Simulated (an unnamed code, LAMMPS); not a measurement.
# Aqueous N(CH3)4+ and TFSI-, 0.9 mol of salt per kg of water at 300 K (212 atoms): cheaper and dearer calculations compared, part 3 of 3

One fixed geometry of aqueous N(CH3)4+ and TFSI-, 0.9 mol of salt per kg of water at 300 K (212 atoms) is solved on a ladder of settings. A setting counts as converged where the r.m.s. difference of forces stays under 1 % of the r.m.s. force.

unnamed code; Kohn-Sham DFT, PBE+D4, PAW (set soft_2), plane waves.

The cell: 6 C, 2 N, 132 H, 2 S, 64 O and 6 F. The network of contacts between molecules at the start is that of the classical potential that made the cell. The density was typed from a rule of thumb and may lie off the real one at this temperature. The Brillouin zone is sampled at Γ only, in a cell whose shortest periodic width is 13 Å.

So far. Step 8 (A run with a doubtful setting): The fault in the input: levels asked of a truncated density matrix (support_functions.accuracy = "low" and support_functions.density_matrix.truncated = {}). The fix is to ask for no levels or populations, or keep the full density matrix. Step 9 (Other settings): Forces differ from the reference by 0.012 meV/Å r.m.s., 0.0019 % of their size, well within a tolerance of 1 %.

## Step 11: The reference in detail

The comparisons rest on this run, so its electronic structure is set out here.

Neighbours are counted within 1.21 Å (H-O), 1.34 Å (H-C), 1.88 Å (O-S), 1.62 Å (C-F), 1.79 Å (C-N), 2.21 Å (C-S), 1.98 Å (N-S).

Length of the force by element and coordination:

| element | coordination | atoms | mean length of the force (eV/Å) | spread | least | most |
| --- | --- | --- | --- | --- | --- | --- |
| C | all | 6 | 2.26 | 0.975 | 0.891 | 3.94 |
| F | all | 6 | 0.901 | 0.295 | 0.393 | 1.29 |
| H | all | 132 | 0.991 | 0.350 | 0.152 | 2.62 |
| N | all | 2 | 1.56 | 0.915 | 0.646 | 2.48 |
| N | 2 | 1 | 0.646 | 0 | 0.646 | 0.646 |
| N | 4 | 1 | 2.48 | 0 | 2.48 | 2.48 |
| O | all | 64 | 0.718 | 0.359 | 0.0488 | 1.78 |
| O | 1 | 4 | 1.15 | 0.299 | 0.737 | 1.57 |
| O | 2 | 60 | 0.689 | 0.344 | 0.0488 | 1.78 |
| S | all | 2 | 2.00 | 0.691 | 1.31 | 2.69 |

Löwdin charges by element and coordination (they lack the spilled electrons, 0.034 e an atom on average):

| element | coordination | atoms | mean charge (e) | spread | least | most |
| --- | --- | --- | --- | --- | --- | --- |
| C | all | 6 | -0.0119 | 0.472 | -0.349 | 0.671 |
| F | all | 6 | -0.203 | 0.0165 | -0.221 | -0.170 |
| H | all | 132 | 0.374 | 0.0501 | 0.208 | 0.418 |
| N | all | 2 | -0.331 | 0.481 | -0.812 | 0.151 |
| N | 2 | 1 | -0.812 | 0 | -0.812 | -0.812 |
| N | 4 | 1 | 0.151 | 0 | 0.151 | 0.151 |
| O | all | 64 | -0.697 | 0.0264 | -0.767 | -0.635 |
| O | 1 | 4 | -0.712 | 0.0177 | -0.736 | -0.693 |
| O | 2 | 60 | -0.696 | 0.0266 | -0.767 | -0.635 |
| S | all | 2 | 2.20 | 0.0158 | 2.19 | 2.22 |

Density of states as counts of states in windows of 1 eV (from the Fermi level), total and the larger projections:

| from (eV) | to (eV) | total | O p | H s | F p |
| --- | --- | --- | --- | --- | --- |
| -14 | -13 | 2.0 | 0.1 | 0.0 | 0.7 |
| -13 | -12 | 3.9 | 0.3 | 0.0 | 1.4 |
| -12 | -11 | 10.0 | 0.3 | 0.9 | 5.1 |
| -11 | -10 | 12.2 | 7.3 | 2.8 | 0.6 |
| -10 | -9 | 61.4 | 38.1 | 17.1 | 0.3 |
| -9 | -8 | 58.1 | 38.2 | 15.2 | 2.0 |
| -8 | -7 | 21.3 | 5.4 | 2.5 | 9.3 |
| -7 | -6 | 46.6 | 23.1 | 5.4 | 9.4 |
| -6 | -5 | 56.7 | 41.2 | 5.2 | 1.2 |
| -5 | -4 | 53.3 | 44.9 | 1.6 | 0.9 |
| -4 | -3 | 85.4 | 82.6 | 0.5 | 0.1 |
| -3 | -2 | 37.3 | 36.6 | 0.2 | 0.0 |
| -2 | -1 | 1.8 | 1.8 | 0.0 | 0.0 |
| -1 | 1 | 0.0 | 0.0 | 0.0 | 0.0 |
| 1 | 2 | 1.9 | 0.1 | 1.2 | 0.0 |
| 2 | 3 | 9.8 | 1.2 | 2.7 | 0.4 |
| 3 | 4 | 21.0 | 1.8 | 8.9 | 0.4 |
| 4 | 5 | 29.3 | 2.4 | 13.0 | 0.4 |

Between -26 and -14 eV lie 142 more states.

Not all projections were asked for or kept, so they needn't add up to the total.

The levels nearest the highest filled one (over half full), pooled over k-points and spins:

| level less the highest filled one (eV) | occupation |
| --- | --- |
| -0.458 | 2 |
| -0.43 | 2 |
| -0.395 | 2 |
| -0.277 | 2 |
| -0.171 | 2 |
| 0 | 2 |
| 3.81 | 0 |
| 4.27 | 0 |
| 4.46 | 0 |
| 4.64 | 0 |
| 4.84 | 0 |
| 4.87 | 0 |

Electrostatic potential energy in the bc plane at fractional x = 0.220, with atoms of N and F and S and H and O within 0.2 Å of it. With pseudopotentials it is smooth inside the atoms' cores, unlike the true potential.

Values in eV, 13 rows by 16 columns, each cell a mean:
```
  4   4   4   4   3   4   4   4   3   1   0   1  -2  -7   1   3
  0  -5  -6   3  -3   2   5   5   5   3 -16 -21   3   2 -10   0
 -8 -23 -21   4   3   4   4   5   6   5  -4  -8   4   2 -22  -4
  4   3   2   3   4   3   1   3   5   5   5   5   4   4   3   4
  5   3   1   3   3  -4 -15   0   5   5   5   5   5   4   4   5
  5   5   5   5   3  -1   1   4   5   5   4   2   3   4   4   5
  5   6   6   6   5   4   4   4   5   5   5   3  -2 -15  -6   4
  5   6   5   2   4   3   4   4   5   5   5   5   2  -4   0   5
  3   3   3  -2   2 -14 -12  -5   4   5   5   3  -5   3   5   6
-27 -12   4   5   4  -2 -15 -10   4   5   4  -6 -32  -4   5   5
-18  -1   5   5   5   5   5   5   5   5   2  -6  -7   1   4   3
  1   4   5   5   5   5   5   5   4   0  -7 -27 -24  -1   3   2
 -6   2   5   5   5   5   5   4   3 -22 -32 -26 -30 -19   1   1
```
Columns run along b (13.0 Å; values clipped at the 3rd and 97th percentile), rows up along c (13.0 Å). Atoms in or near the plane, at fractional coordinates: N at (0.62, 0.03), F at (0.68, 0.85), S at (0.73, 0.06), F at (0.77, 0.27), H at (0.82, 0.46), O at (0.12, 0.81), H at (0.04, 0.81), O at (0.04, 0.25), H at (0.03, 0.17), H at (0.34, 0.31).

Valence density in the bc plane at fractional x = 0.220, with atoms of N and F and S and H and O within 0.2 Å of it. It is the smooth field of the valence electrons, not physical close to the nuclei.

Values in units of 1e0 e/Å³, 13 rows by 16 columns, each cell a mean:
```
0.1 0.1 0.0 0.0 0.0 0.0 0.0 0.0 0.0 0.2 0.3 0.2 0.5 1.0 0.2 0.0
0.1 0.8 1.0 0.1 0.2 0.1 0.0 0.0 0.0 0.1 2.5 3.9 0.2 0.2 1.1 0.4
0.4 2.4 2.9 0.2 0.0 0.0 0.0 0.0 0.1 0.1 1.0 1.5 0.1 0.4 2.6 0.9
0.0 0.2 0.2 0.1 0.0 0.1 0.3 0.1 0.1 0.0 0.0 0.0 0.0 0.0 0.1 0.1
0.0 0.1 0.4 0.1 0.0 0.5 1.8 0.6 0.0 0.0 0.0 0.1 0.1 0.0 0.0 0.0
0.0 0.1 0.1 0.1 0.0 0.2 0.4 0.1 0.0 0.0 0.0 0.1 0.1 0.1 0.1 0.0
0.0 0.0 0.0 0.0 0.0 0.0 0.0 0.0 0.1 0.0 0.0 0.1 0.2 0.9 1.0 0.2
0.0 0.0 0.1 0.5 0.2 0.0 0.0 0.1 0.0 0.0 0.0 0.0 0.1 0.5 0.5 0.1
0.3 0.2 0.2 0.6 0.3 0.7 1.4 0.7 0.0 0.0 0.0 0.2 1.0 0.2 0.0 0.1
3.5 1.9 0.1 0.0 0.0 0.4 1.8 0.9 0.1 0.0 0.0 0.8 5.3 0.9 0.0 0.2
1.1 0.5 0.0 0.0 0.0 0.0 0.1 0.0 0.0 0.0 0.1 0.4 0.6 0.1 0.0 0.1
0.4 0.2 0.0 0.0 0.0 0.0 0.0 0.0 0.0 0.4 0.7 0.8 0.8 0.2 0.0 0.1
1.1 0.4 0.0 0.0 0.0 0.0 0.0 0.0 0.1 1.8 2.5 1.0 1.6 2.0 0.2 0.2
```
Columns run along b (13.0 Å), rows up along c (13.0 Å). Atoms in or near the plane, at fractional coordinates: N at (0.62, 0.03), F at (0.68, 0.85), S at (0.73, 0.06), F at (0.77, 0.27), H at (0.82, 0.46), O at (0.12, 0.81), H at (0.04, 0.81), O at (0.04, 0.25), H at (0.03, 0.17), H at (0.34, 0.31).

Mean Löwdin charges: C -0.01, F -0.20, H +0.37, N -0.33, O -0.70, S +2.20 e (they miss 1.2 % of the electrons, so they add up to more than the cell's charge).

## Step 12: Distances and neighbours

These statistics describe the geometry on which the runs were made.

Density 1.09 g/cm³, 10.29 Å³ an atom.

g(r), total and by pair (bins of 0.2 Å):

| r (Å) | total | H-H | H-O | H-C | H-F | H-N | H-S |
| --- | --- | --- | --- | --- | --- | --- | --- |
| 0.90 | 2.48 | 0.00 | 6.60 | 0.00 | 0.00 | 0.00 | 0.00 |
| 1.10 | 2.56 | 0.00 | 5.75 | 11.16 | 0.00 | 0.00 | 0.00 |
| 1.30 | 0.13 | 0.00 | 0.00 | 0.00 | 0.00 | 0.00 | 0.00 |
| 1.50 | 0.22 | 0.00 | 0.13 | 0.00 | 0.00 | 0.00 | 0.00 |
| 1.70 | 1.49 | 2.53 | 1.35 | 0.00 | 0.00 | 0.00 | 0.00 |
| 1.90 | 0.64 | 0.60 | 1.02 | 0.00 | 0.00 | 0.00 | 0.00 |
| 2.10 | 0.59 | 0.72 | 0.42 | 0.00 | 0.24 | 8.28 | 0.00 |
| 2.30 | 0.62 | 1.21 | 0.31 | 0.00 | 0.00 | 0.67 | 0.00 |
| 2.50 | 0.73 | 1.23 | 0.20 | 1.34 | 0.51 | 0.00 | 0.00 |
| 2.70 | 1.06 | 1.03 | 0.59 | 1.97 | 0.73 | 0.46 | 0.87 |
| 2.90 | 0.99 | 0.82 | 0.96 | 0.41 | 0.92 | 0.00 | 0.37 |
| 3.10 | 0.94 | 0.87 | 1.17 | 0.45 | 0.69 | 0.34 | 0.70 |
| 3.30 | 1.08 | 0.81 | 1.46 | 1.29 | 0.81 | 0.00 | 1.49 |
| 3.50 | 1.17 | 1.27 | 1.22 | 1.18 | 0.64 | 0.79 | 0.53 |
| 3.70 | 1.10 | 1.08 | 1.25 | 1.27 | 0.81 | 0.71 | 0.47 |
| 3.90 | 1.08 | 1.04 | 1.11 | 1.23 | 1.43 | 0.65 | 0.66 |
| 4.10 | 1.01 | 1.03 | 0.93 | 0.78 | 1.50 | 1.36 | 0.98 |
| 4.30 | 0.96 | 1.05 | 0.87 | 1.19 | 0.83 | 0.89 | 0.88 |
| 4.50 | 1.06 | 1.02 | 0.97 | 0.91 | 0.98 | 1.30 | 0.98 |
| 4.70 | 0.99 | 1.03 | 0.95 | 1.00 | 0.79 | 0.61 | 1.64 |
| 4.90 | 0.95 | 0.93 | 0.94 | 0.91 | 1.05 | 1.79 | 1.37 |
| 5.10 | 0.99 | 0.97 | 1.01 | 1.18 | 1.22 | 1.15 | 0.76 |
| 5.30 | 1.02 | 1.01 | 0.98 | 0.94 | 1.17 | 1.40 | 1.42 |
| 5.50 | 0.97 | 1.02 | 0.90 | 1.12 | 1.12 | 0.87 | 0.54 |
| 5.70 | 0.93 | 0.92 | 1.04 | 0.77 | 0.94 | 0.81 | 0.41 |
| 5.90 | 0.97 | 0.91 | 1.04 | 0.95 | 0.82 | 1.05 | 0.94 |
| 6.10 | 1.03 | 0.98 | 1.04 | 0.77 | 1.18 | 0.97 | 1.50 |
| 6.30 | 1.03 | 1.04 | 1.08 | 1.08 | 0.83 | 0.49 | 1.48 |

Bonds by pair of elements; cutoffs follow the first minimum of g(r), held within bounds set by covalent radii, and pairs that aren't listed don't count as bonded:

| pair A-B | cutoff (Å) | bonds | mean length (Å) | spread (Å) | shortest (Å) | B about A | A about B |
| --- | --- | --- | --- | --- | --- | --- | --- |
| H-O | 1.21 | 120 | 1 | 0 | 1 | 0.909 | 1.88 |
| H-C | 1.34 | 12 | 1.09 | 0.028 | 1.03 | 0.091 | 2 |
| O-S | 1.88 | 4 | 1.45 | 0.014 | 1.43 | 0.062 | 2 |
| C-F | 1.62 | 6 | 1.35 | 0.019 | 1.31 | 1 | 1 |
| C-N | 1.79 | 4 | 1.51 | 0.056 | 1.45 | 0.667 | 2 |
| C-S | 2.21 | 2 | 1.83 | 0.03 | 1.80 | 0.333 | 1 |
| N-S | 1.98 | 2 | 1.56 | 0.01 | 1.55 | 1 | 1 |

How many atoms have how many bonded neighbours:

| element | mean | 1 | 2 | 4 |
| --- | --- | --- | --- | --- |
| C | 4 | 0 | 0 | 6 |
| F | 1 | 6 | 0 | 0 |
| H | 1 | 132 | 0 | 0 |
| N | 3 | 0 | 1 | 1 |
| O | 1.94 | 4 | 60 | 0 |
| S | 4 | 0 | 0 | 2 |

Hydrogen bonds between water molecules (O–O under 3.5 Å, H–O···O angle under 30°):

| hydrogen bonds to other water | molecules |
| --- | --- |
| 0 | 0 |
| 1 | 1 |
| 2 | 10 |
| 3 | 27 |
| 4 | 20 |
| 5 | 2 |

Counting bonds as in the table, all C atoms have 4, all F atoms have 1, all H atoms have 1 and 50 % of N atoms have 2 and as many 4 bonded neighbours. The 60 water molecules hold 3.2 hydrogen bonds each to other water on average, with a mean O–O distance of 2.86 Å.

A closer look about N2, one of the 2 N atoms: 17 atoms, nearest first, numbered in the order of the input, with positions taken from that point.

| atom | x | y | z | distance (Å) | bonds | Löwdin charge (e) | Fx | Fy | Fz (eV/Å) |
| --- | --- | --- | --- | --- | --- | --- | --- | --- | --- |
| N2 | 0.00 | 0.00 | 0.00 | 0.00 | 4 | 0.15 | 0.74 | -2.07 | -1.14 |
| C5 | -0.70 | -0.10 | 1.26 | 1.45 | 4 | -0.34 | 0.45 | -0.15 | 1.30 |
| C1 | -1.00 | 0.33 | -1.04 | 1.48 | 4 | -0.35 | 0.18 | -0.64 | -0.60 |
| C4 | 1.13 | 0.97 | 0.10 | 1.50 | 4 | -0.35 | -2.07 | 0.41 | 1.73 |
| C3 | 0.62 | -1.43 | -0.34 | 1.60 | 4 | -0.35 | -1.90 | 1.09 | -0.49 |
| H12 | 1.76 | 0.54 | 0.87 | 2.04 | 1 | 0.22 | 0.34 | 0.47 | 0.48 |
| H17 | -1.02 | 0.90 | 1.52 | 2.04 | 1 | 0.21 | -0.08 | 0.24 | 0.40 |
| H15 | 0.03 | -0.51 | 1.98 | 2.05 | 1 | 0.21 | -0.58 | 0.27 | 0.13 |
| H8 | -0.47 | 0.20 | -1.99 | 2.05 | 1 | 0.22 | -0.64 | -0.48 | -0.22 |
| H7 | -1.18 | 1.39 | -1.04 | 2.09 | 1 | 0.23 | -0.45 | 1.11 | 0.49 |
| H13 | 1.65 | 1.03 | -0.78 | 2.10 | 1 | 0.25 | 1.21 | 0.00 | -2.32 |
| H16 | -1.58 | -0.73 | 1.17 | 2.10 | 1 | 0.21 | 0.05 | -0.27 | -0.04 |
| H14 | 0.67 | 1.98 | 0.29 | 2.11 | 1 | 0.21 | 0.65 | -0.65 | 0.32 |
| H6 | -1.95 | -0.25 | -0.86 | 2.15 | 1 | 0.22 | 1.17 | 0.47 | -0.63 |
| H9 | -0.26 | -2.08 | -0.57 | 2.17 | 1 | 0.21 | 0.78 | 0.39 | -0.09 |
| H10 | 1.33 | -1.30 | -1.15 | 2.19 | 1 | 0.23 | -0.15 | 0.01 | -0.49 |
| H11 | 1.15 | -1.82 | 0.49 | 2.21 | 1 | 0.23 | 0.47 | -0.17 | 1.23 |

The column of bonds counts only the pairs H-O within 1.21 Å, H-C within 1.34 Å, O-S within 1.88 Å, C-F within 1.62 Å, C-N within 1.79 Å, C-S within 2.21 Å, N-S within 1.98 Å; other neighbours, such as metal atoms beside each other in a compound, aren't counted, and periodic images can show an atom twice.

## Step 13: Outcome

```json
{
 "free energy per atom": "-223.4012 eV/atom",
 "pressure": "-1.625 GPa",
 "r.m.s. force component": "0.6196 eV/Å",
 "gap (highest filled to lowest empty level)": "3.811 eV",
 "wall time of the 6 DFT runs": "2.9 min"
}
```

No finished run tests a higher cutoff or a denser k-mesh on its own, so convergence there is open. Of the numerical variants, basis.precision = "f64", crystal.symmetry.detect = false and scf.eigensolver.kind = "davidson" (0.0019 %) stays within 1 % of the reference; cutoff 350 eV (2.2 %) lies over 1 %. Among the changes of functional, dispersion, potentials or spin set against this reference, functional LDA (no dispersion) moves the forces most, by 217 meV/Å r.m.s. (35 %).

Between filled and empty levels lie 3.81 eV (at Γ alone); a semilocal functional tends to put such gaps too low. In a disordered cell it changes from sample to sample and from frame to frame. Counting bonds as in the table, all C atoms have 4, all F atoms have 1, all H atoms have 1 and 50 % of N atoms have 2 and as many 4 bonded neighbours. The 60 water molecules hold 3.2 hydrogen bonds each to other water on average, with a mean O–O distance of 2.86 Å.

What to keep in mind: The force components of 0.62 eV/Å r.m.s. reflect the temperature of the frame as well as the gap between the generating potential and DFT, above all in bond lengths inside molecules. The pressure of -1.6 GPa is that of one thermal frame, in which the classical model's bond lengths enter as well as the volume, without the kinetic term and with the strain of bonds inside molecules.

Measured cost of this study's runs, whether or not they are used above (H66C3SNO32F3, 212 atoms), on shared hosts:

| program | run | level | k-mesh | cutoff | hardware | runs | wall time |
| --- | --- | --- | --- | --- | --- | --- | --- |
| unnamed code | SCF and DOS | PBE+D4 | 1×1×1 | 420 eV | 4 threads of AMD EPYC 9R45 (Zen 5) | 2 | 17 to 33 s each |
| unnamed code | SCF and DOS | BLYP+D4 | 1×1×1 | 420 eV | 4 threads of AMD EPYC 9R45 (Zen 5) | 1 | 77 s |
| unnamed code | SCF and DOS | LDA | 1×1×1 | 420 eV | 4 threads of AMD EPYC 9R45 (Zen 5) | 1 | 15 s |
| unnamed code | SCF and DOS | PBE+D3(BJ) | 1×1×1 | 420 eV | 4 threads of AMD EPYC 9R45 (Zen 5) | 1 | 16 s |
| unnamed code | SCF and DOS | PBE+D4 | 1×1×1 | 350 eV | 4 threads of AMD EPYC 9R45 (Zen 5) | 1 | 15 s |

[Logs are printed without paths, hosts, clocks, repeated set-up lines and the standing remarks that a program may print on its own settings, such as how far it seeks lower states.]

[Hosts, paths, dates, database ids (printed as entryN), source tags and the programs' standing remarks are cut or masked in the printed files.]
